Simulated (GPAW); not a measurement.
## 2H-MoOS monolayer: simulated STM images

Wanted: filled- and empty-state images of 2H-MoOS monolayer, with its work function.

Main program and level: GPAW 26.7.0; GPAW, PAW setups; layer in a repeated cell with vacuum, relaxation of atoms and in-plane cell, in the first sound run; inputs show where later runs differ.

This is a report of a sequence of runs, with most program output left out.

## (1) Set-up

The cell holds 3 atoms: 1 S, 1 Mo and 1 O. Cell: a = 3.004 Å, b = 3.004 Å, c = 20.862 Å, α = 90.0°, β = 90.0°, γ = 120.0°. Vacuum lies along c.

## (2) Relaxing the atoms

Forces are removed first; all later runs use this geometry.

Contents of run.py:

```python
import json
import numpy as np
from ase import Atoms
from ase.filters import FrechetCellFilter
from ase.optimize import BFGS
from gpaw import GPAW, PW

slab = Atoms(
    ['S', 'Mo', 'O'],
    positions=[
        [-0.00000, 1.73427, 9.00000],
        [0.00000, 0.00000, 10.73903],
        [-0.00000, 1.73427, 11.86182]],
    cell=[[3.00385, 0.0, 0.0], [-1.50193, 2.60141, 0.0], [0.0, 0.0, 20.8618]],
    pbc=[True, True, True])

slab.calc = GPAW(mode=PW(600), xc='PBE', kpts={'size': (12, 12, 1), 'gamma': True},
                 occupations={'name': 'fermi-dirac', 'width': 0.05}, nbands='160%',
                 convergence={'density': 1e-05}, maxiter=200,
                 symmetry={'tolerance': 1e-3}, txt='slab.txt')
result = {}
# The in-plane cell is free; stress needs a cell that repeats along all three vectors
path = []
opt = BFGS(FrechetCellFilter(slab, mask=[1, 1, 0, 0, 0, 1]), maxstep=0.2)
opt.attach(lambda: path.append((slab.get_potential_energy(), slab.positions.tolist(), slab.get_forces().tolist())))
result['relaxed'] = bool(opt.run(fmax=0.02, steps=45))
result['path'] = path
result['cell'] = slab.cell.tolist()
print('in-plane lattice', slab.cell.cellpar().round(4)[[0, 1, 5]])
energy = slab.get_potential_energy()
fermi = slab.calc.get_fermi_level()
v = slab.calc.get_electrostatic_potential().mean((0, 1)) - fermi
n = slab.calc.get_pseudo_density().mean((0, 1))
L = slab.cell[2, 2]
z = np.arange(len(v)) * L / len(v)
low, high = slab.positions[:, 2].min(), slab.positions[:, 2].max()
below, above = np.interp([low - 6.8, high + 6.8], z, v)
slopes = [np.interp(x, z, np.gradient(v, z)) for x in (low - 6.8, high + 6.8)]
eps = np.array([[slab.calc.get_eigenvalues(k, s) for k in range(len(slab.calc.get_ibz_k_points()))]
                for s in range(slab.calc.get_number_of_spins())]) - fermi
top, bottom = eps[eps < 0].max(), eps[eps > 0].min()
dipole = slab.get_dipole_moment()[2]
print(f'energy {energy:.4f} eV, Fermi level {fermi:.4f} eV, dipole {dipole:.5f} e A')
print(f'potential 6.8 A off the faces, from the Fermi level: lower {below:.4f} eV, upper {above:.4f} eV')
print(f'slope of the potential there: lower {slopes[0]:.5f}, upper {slopes[1]:.5f} eV/A')
print(f'nearest levels on the mesh: {top:.4f} and {bottom:.4f} eV')
print('magnetic moment', round(slab.get_magnetic_moment(), 3))
result.update(energy=energy, fermi=fermi, dipole=dipole, below=below, above=above, slopes=slopes, edges=[top, bottom],
              z=z.tolist(), v=v.tolist(), n=n.tolist(), positions=slab.positions.tolist(),
              forces=slab.get_forces(apply_constraint=False).tolist(), moments=slab.get_magnetic_moments().tolist())
json.dump(result, open('result.json', 'w'))
```

Command:

```
> OMP_NUM_THREADS=1 OPENBLAS_NUM_THREADS=1 python run.py
```

The job ended after 3.5 min (1 thread of Arm Neoverse V1, shared host; peak memory 0.36 GiB).

This run has no spin polarisation, although Mo can carry a moment.

Numbers from this step:

| Quantity | Value |
| --- | --- |
| dipole along the normal | -0.09815 e·Å |
| levels nearest the Fermi level on the mesh | -0.5802, 0.5991 eV from the Fermi level |

Table of electrostatic potential energy of an electron (without an applied field's), less the Fermi level, planar mean by z:

| z (Å) | electrostatic potential energy of an electron (without an applied field's), less the Fermi level, planar mean (eV) |
| --- | --- |
| 0 | 5.25 |
| 1 | 5.14 |
| 2 | 5.03 |
| 3 | 4.92 |
| 4 | 4.81 |
| 5 | 4.70 |
| 6 | 4.58 |
| 7 | 4.39 |
| 8 | 2.35 |
| 9 | -22.4 |
| 10 | -9.09 |
| 11 | -20.8 |
| 12 | -8.11 |
| 13 | 5.74 |
| 14 | 6.00 |
| 15 | 5.90 |
| 16 | 5.79 |
| 17 | 5.68 |
| 18 | 5.57 |
| 19 | 5.46 |
| 20 | 5.35 |

Table of pseudo valence density, planar mean by z:

z (Å), pseudo valence density, planar mean (e/Å³) and a bar:
```
      5.5       0.00 
      6.0       0.00 
      6.5       0.00 
      7.0       0.00 
      7.5       0.02 
      8.0       0.11 ##
      8.5       0.37 #######
      9.0       0.44 #########
      9.5       0.56 ###########
     10.0       0.57 ###########
     10.5       1.49 ##############################
     11.0       1.25 #########################
     11.5       0.81 ################
     12.0       0.86 #################
     12.5       0.21 ####
     13.0       0.03 #
     13.5       0.00 
     14.0       0.00 
     14.5       0.00
```

The relaxation lowered the energy of the cell by 0.102 eV (energies extrapolated to zero smearing; the optimiser's log prints free energies). The largest force left on a free atom is 0.0059 eV/Å.

## (3) Plane waves, PBE

With the geometry fixed, the planar mean of the potential gives the vacuum level on each side.

This step: GPAW, PAW setups; slab in vacuum (GPAW 26.7.0).

The cell differs from the one that the last finished run ended in (c 20.862 → 20.789 Å).

Contents of run.py:

```python
import json
import numpy as np
from ase import Atoms
from ase.dft.stm import STM
from gpaw import GPAW, PW

slab = Atoms(
    ['S', 'Mo', 'O'],
    positions=[
        [-0.00000, 1.72208, 9.00000],
        [0.00000, 0.00000, 10.63589],
        [-0.00000, 1.72208, 11.78889]],
    cell=[[2.98274, -0.0, 0.0], [-1.49137, 2.58313, 0.0], [0.0, 0.0, 20.7889]],
    pbc=[True, True, False])

slab.calc = GPAW(mode=PW(500), xc='PBE', kpts={'size': (12, 12, 1), 'gamma': True},
                 occupations={'name': 'fermi-dirac', 'width': 0.05}, nbands='160%',
                 convergence={'density': 1e-05}, maxiter=200,
                 poissonsolver={'dipolelayer': 'xy'},
                 symmetry={'tolerance': 1e-3}, txt='slab.txt')
result = {}
energy = slab.get_potential_energy()
fermi = slab.calc.get_fermi_level()
v = slab.calc.get_electrostatic_potential().mean((0, 1)) - fermi
n = slab.calc.get_pseudo_density().mean((0, 1))
L = slab.cell[2, 2]
z = np.arange(len(v)) * L / len(v)
low, high = slab.positions[:, 2].min(), slab.positions[:, 2].max()
below, above = np.interp([low - 6.8, high + 6.8], z, v)
slopes = [np.interp(x, z, np.gradient(v, z)) for x in (low - 6.8, high + 6.8)]
eps = np.array([[slab.calc.get_eigenvalues(k, s) for k in range(len(slab.calc.get_ibz_k_points()))]
                for s in range(slab.calc.get_number_of_spins())]) - fermi
top, bottom = eps[eps < 0].max(), eps[eps > 0].min()
dipole = slab.get_dipole_moment()[2]
print(f'energy {energy:.4f} eV, Fermi level {fermi:.4f} eV, dipole {dipole:.5f} e A')
print(f'potential 6.8 A off the faces, from the Fermi level: lower {below:.4f} eV, upper {above:.4f} eV')
print(f'slope of the potential there: lower {slopes[0]:.5f}, upper {slopes[1]:.5f} eV/A')
print(f'nearest levels on the mesh: {top:.4f} and {bottom:.4f} eV')
print('magnetic moment', round(slab.get_magnetic_moment(), 3))
result.update(energy=energy, fermi=fermi, dipole=dipole, below=below, above=above, slopes=slopes, edges=[top, bottom],
              z=z.tolist(), v=v.tolist(), n=n.tolist(), positions=slab.positions.tolist(),
              forces=slab.get_forces(apply_constraint=False).tolist(), moments=slab.get_magnetic_moments().tolist())

# Images need the states of the whole zone, up to time reversal
slab.calc = slab.calc.fixed_density(symmetry={'point_group': False}, txt='states.txt', nbands='280%',
                                    convergence={'bands': 'CBM+2.3'})
stm = STM(slab)
result['stm'] = []
for bias in [-1.5, 2.0]:
    height = high + 3.5
    current = stm.get_averaged_current(bias, height)
    x, y, h = stm.scan(bias, current)
    i, f = divmod(height / L * stm.ldos.shape[2], 1)
    I = abs((1 - f) * stm.ldos[:, :, int(i)] + f * stm.ldos[:, :, int(i) + 1])
    print(f'bias {bias} V: mean current at 3.5 A {current:.4e}, corrugation {np.ptp(h):.4f} A')
    result['stm'].append(dict(bias=bias, current=current, h=(h - high).tolist(), I=I.tolist()))
json.dump(result, open('result.json', 'w'))
```

Run time: 2.2 min. Hardware: 1 thread; peak memory 0.5 GiB.

Numbers from this step:

```
dipole along the normal                    : -0.07760 e·Å
levels nearest the Fermi level on the mesh : -0.5777, 0.5958 eV from the Fermi level
upper work function                        : 6.183 eV
lower work function                        : 4.363 eV
corrugation -1.5                           : 0.2397 Å
corrugation 2                              : 0.09883 Å
upper ionisation energy                    : 6.760 eV
```

Electrostatic potential energy of an electron (without an applied field's), less the Fermi level, planar mean against z:

| z (Å) | electrostatic potential energy of an electron (without an applied field's), less the Fermi level, planar mean (eV) |
| --- | --- |
| 0.0 | 5.27 |
| 0.5 | 4.36 |
| 1.0 | 4.36 |
| 1.5 | 4.36 |
| 2.0 | 4.36 |
| 2.5 | 4.36 |
| 3.0 | 4.36 |
| 3.5 | 4.36 |
| 4.0 | 4.36 |
| 4.5 | 4.36 |
| 5.0 | 4.36 |
| 5.5 | 4.36 |
| 6.0 | 4.36 |
| 6.5 | 4.34 |
| 7.0 | 4.26 |
| 7.5 | 3.86 |
| 8.0 | 1.89 |
| 8.5 | -6.90 |
| 9.0 | -22.8 |
| 9.5 | -9.46 |
| 10.0 | -10.4 |
| 10.5 | -25.7 |
| 11.0 | -18.9 |
| 11.5 | -9.99 |
| 12.0 | -6.07 |
| 12.5 | 4.23 |
| 13.0 | 5.89 |
| 13.5 | 6.13 |
| 14.0 | 6.17 |
| 14.5 | 6.18 |
| 15.0 | 6.18 |
| 15.5 | 6.18 |
| 16.0 | 6.18 |
| 16.5 | 6.18 |
| 17.0 | 6.18 |
| 17.5 | 6.18 |
| 18.0 | 6.18 |
| 18.5 | 6.18 |
| 19.0 | 6.18 |
| 19.5 | 6.18 |
| 20.0 | 6.18 |
| 20.5 | 5.97 |

Pseudo valence density, planar mean against z:

z (Å), pseudo valence density, planar mean (e/Å³) and a bar:
```
      5.5       0.00 
      6.0       0.00 
      6.5       0.00 
      7.0       0.01 
      7.5       0.03 #
      8.0       0.14 ###
      8.5       0.40 #######
      9.0       0.45 ########
      9.5       0.55 ##########
     10.0       0.59 ###########
     10.5       1.62 ##############################
     11.0       1.11 #####################
     11.5       0.85 ################
     12.0       0.78 ##############
     12.5       0.16 ###
     13.0       0.02 
     13.5       0.00 
     14.0       0.00 
     14.5       0.00
```

Tip height over the top atom over a1 and a2. Sample bias -1.5 V, constant current at the mean current 3.5 Å over the top atom.

Ten even steps from '0' (3.41 Å) to '9' (3.65 Å):
```
2223333773333222
1299445554499211
2398555555893222
3345553555433333
3345500554333443
3355303553334443
8755555578333333
9755555799322239
8345543894222249
3348433332222233
3399333322222233
3393334322222343
2222344322223443
1212344334334432
2212333399333321
2212333898333212
```
Columns: a1 from 0 to 0.938; rows upwards: a2 from 0 to 0.938.

Local density of states summed over the bias window over a1 and a2. Sample bias -1.5 V, constant height 3.5 Å over the top atom.

Values in units of 1e-6 arbitrary, 16 rows by 16 columns:
```
1.2 1.3 1.4 1.4 1.4 1.4 1.4 1.5 1.5 1.4 1.4 1.4 1.4 1.4 1.3 1.2
1.2 1.4 1.4 1.4 1.4 1.5 1.5 1.5 1.5 1.5 1.4 1.4 1.4 1.4 1.2 1.2
1.3 1.4 1.4 1.5 1.5 1.5 1.5 1.5 1.5 1.5 1.5 1.4 1.4 1.3 1.3 1.3
1.4 1.4 1.4 1.5 1.6 1.5 1.4 1.5 1.6 1.5 1.4 1.4 1.4 1.4 1.4 1.4
1.4 1.4 1.5 1.5 1.5 1.3 1.3 1.5 1.5 1.5 1.4 1.4 1.5 1.6 1.6 1.5
1.4 1.4 1.5 1.5 1.4 1.3 1.4 1.5 1.5 1.4 1.4 1.4 1.5 1.6 1.5 1.4
1.5 1.5 1.5 1.5 1.5 1.5 1.5 1.5 1.5 1.5 1.4 1.4 1.4 1.4 1.4 1.4
1.5 1.5 1.5 1.5 1.6 1.5 1.5 1.5 1.5 1.5 1.4 1.3 1.3 1.3 1.4 1.5
1.5 1.4 1.5 1.5 1.5 1.5 1.4 1.5 1.5 1.4 1.3 1.3 1.3 1.3 1.4 1.5
1.4 1.4 1.4 1.5 1.4 1.4 1.4 1.4 1.4 1.3 1.3 1.2 1.3 1.3 1.4 1.4
1.4 1.4 1.4 1.4 1.4 1.4 1.4 1.4 1.3 1.3 1.2 1.2 1.3 1.3 1.4 1.4
1.4 1.4 1.4 1.4 1.4 1.5 1.5 1.4 1.3 1.3 1.3 1.3 1.3 1.4 1.5 1.5
1.3 1.4 1.4 1.3 1.4 1.6 1.6 1.4 1.3 1.3 1.3 1.3 1.4 1.6 1.6 1.4
1.2 1.3 1.2 1.3 1.4 1.6 1.5 1.4 1.4 1.4 1.4 1.4 1.5 1.6 1.4 1.3
1.2 1.2 1.2 1.3 1.4 1.5 1.4 1.4 1.5 1.5 1.4 1.4 1.5 1.4 1.3 1.2
1.2 1.2 1.2 1.3 1.4 1.4 1.4 1.5 1.5 1.5 1.4 1.4 1.4 1.3 1.2 1.2
```
Columns: a1 from 0 to 0.938; rows upwards: a2 from 0 to 0.938.

Tip height over the top atom over a1 and a2. Sample bias 2 V, constant current at the mean current 3.5 Å over the top atom.

Ten even steps from '0' (3.432 Å) to '9' (3.530 Å):
```
4677556996557764
4797679997679743
5778999999877533
6569986899656666
6579800897567887
5699606996578887
6999889996666666
9999999999754579
6679976699755799
5568655677656776
6577567655555567
6797678645654687
5775688657756886
4643688679768863
4433677699677633
4445665696566544
```
Columns: a1 from 0 to 0.938; rows upwards: a2 from 0 to 0.938.

Local density of states summed over the bias window over a1 and a2. Sample bias 2 V, constant height 3.5 Å over the top atom.

Ten even steps from '0' (8.29 × 1e-6 arbitrary) to '9' (9.70 × 1e-6 arbitrary):
```
1565445885445651
2675579997557620
4556899998655411
5458975798545555
4479722797447997
4599525995468986
5899779985554455
7899999877631367
5578875578622687
4456544566424665
4455446532222356
5575578412421487
4664599436634995
2521598568658951
1101576577567510
1124544575445421
```
Columns: a1 from 0 to 0.938; rows upwards: a2 from 0 to 0.938.

The layer is gapped, so the Fermi level lies somewhere inside the gap, set by smearing and numerics, and these work functions are no property of the material; the band edges below the vacuum level are. The potential is flat to 7.4e-4 eV/Å where it is read, so the vacuum is wide enough.

## (4) A changed run

One more run, with changed settings.

Changes to run.py since step 3:

```diff
@@ -3,4 +3,3 @@
 from ase import Atoms
-from ase.dft.stm import STM
-from gpaw import GPAW, PW
+from gpaw import GPAW
 
@@ -15,5 +14,5 @@
 
-slab.calc = GPAW(mode=PW(500), xc='PBE', kpts={'size': (12, 12, 1), 'gamma': True},
+slab.calc = GPAW(mode='fd', h=0.4, xc='PBE', kpts={'size': (12, 12, 1), 'gamma': True},
                  occupations={'name': 'fermi-dirac', 'width': 0.05}, nbands='160%',
-                 convergence={'density': 1e-05}, maxiter=200,
+                 convergence={'density': 1e-05}, maxiter=75,
                  poissonsolver={'dipolelayer': 'xy'},
@@ -42,16 +41,2 @@
               forces=slab.get_forces(apply_constraint=False).tolist(), moments=slab.get_magnetic_moments().tolist())
-
-# Images need the states of the whole zone, up to time reversal
-slab.calc = slab.calc.fixed_density(symmetry={'point_group': False}, txt='states.txt', nbands='280%',
-                                    convergence={'bands': 'CBM+2.3'})
-stm = STM(slab)
-result['stm'] = []
-for bias in [-1.5, 2.0]:
-    height = high + 3.5
-    current = stm.get_averaged_current(bias, height)
-    x, y, h = stm.scan(bias, current)
-    i, f = divmod(height / L * stm.ldos.shape[2], 1)
-    I = abs((1 - f) * stm.ldos[:, :, int(i)] + f * stm.ldos[:, :, int(i) + 1])
-    print(f'bias {bias} V: mean current at 3.5 A {current:.4e}, corrugation {np.ptp(h):.4f} A')
-    result['stm'].append(dict(bias=bias, current=current, h=(h - high).tolist(), I=I.tolist()))
 json.dump(result, open('result.json', 'w'))
```

Wall time 14 s (1 thread); peak memory 0.15 GiB.

The run finished. A setting was moved off its sound value on purpose, so it serves as a test and not as the result.

The fault put into the input: a grid far too coarse (mode = "fd" and h = 0.4).

The two runs compared:

| quantity | this run | sound run | difference |
| --- | --- | --- | --- |
| dipole along the normal (e·Å) | -0.065590 | -0.077605 | 0.0120 |
| upper work function (eV) | 5.9888 | 6.1825 | -0.194 |
| lower work function (eV) | 4.4491 | 4.3630 | 0.0861 |
| upper ionisation energy (eV) | 6.4615 | 6.7602 | -0.299 |

One result that differs is the dipole along the normal, -0.0656 e·Å against -0.0776 e·Å.

## (5) Outcome

| Item | Value |
| --- | --- |
| work function, upper and lower face (Fermi level placed in the gap by the smearing) | 6.183 and 4.363 eV |
| ionisation energy from the upper face (highest filled level on the mesh) | 6.76 eV |
| electron affinity from the upper face (lowest empty Kohn-Sham level on the mesh) | 5.59 eV |
| dipole along the normal | -0.0776 e Å |
| corrugation at -1.5 V | 0.240 Å as printed, 0.085 Å or less without short-wave noise |
| corrugation at 2 V | 0.0988 Å as printed, 0.031 Å or less without short-wave noise |

At -1.5 V and 2 V GPAW's map carries short-wave noise, which can't be real at this height: without waves under 1.5 Å it spans 0.085 Å against 0.24 Å printed and 0.031 Å against 0.099 Å printed. The reading below uses the filtered value, which may still be too high. The corrugation at constant current is largest at -1.5 V, where the tip height varies by 0.085 Å over the cell. Negative sample bias images filled states, positive bias empty ones. The two faces differ by 1.8 eV, the step that the slab's dipole makes (e p/(ε0 A) gives 1.8 eV), so the dipole layer is needed. The levels nearest the Fermi level on the mesh lie 1.17 eV apart, so the slab is gapped there: the smearing puts the Fermi level inside the gap, and from either face the ionisation energy is the work function plus 0.58 eV. Both are Kohn-Sham levels on the mesh, and semilocal gaps are too small, so the affinity tends to come out too large and the ionisation energy too small. The images are of Tersoff-Hamann type: an s-wave tip, no tip-sample forces, heights closer than in a microscope. The relaxation of atoms and cell ran in a fully periodic cell without the dipole layer, so the atoms of this polar layer felt a small spurious field. Biases count from a Fermi level whose place in the gap is arbitrary, so only their reach past the band edges has a meaning. The layer's cell and atoms come from the relaxation; spin-orbit coupling and temperature are left out.

[Logs are printed without paths, hosts, clocks, repeated set-up lines and the standing remarks that a program may print on its own settings, such as how far it seeks lower states.]

[Hosts, paths, dates, database ids (printed as entryN), source tags and the programs' standing remarks are cut or masked in the printed files.]
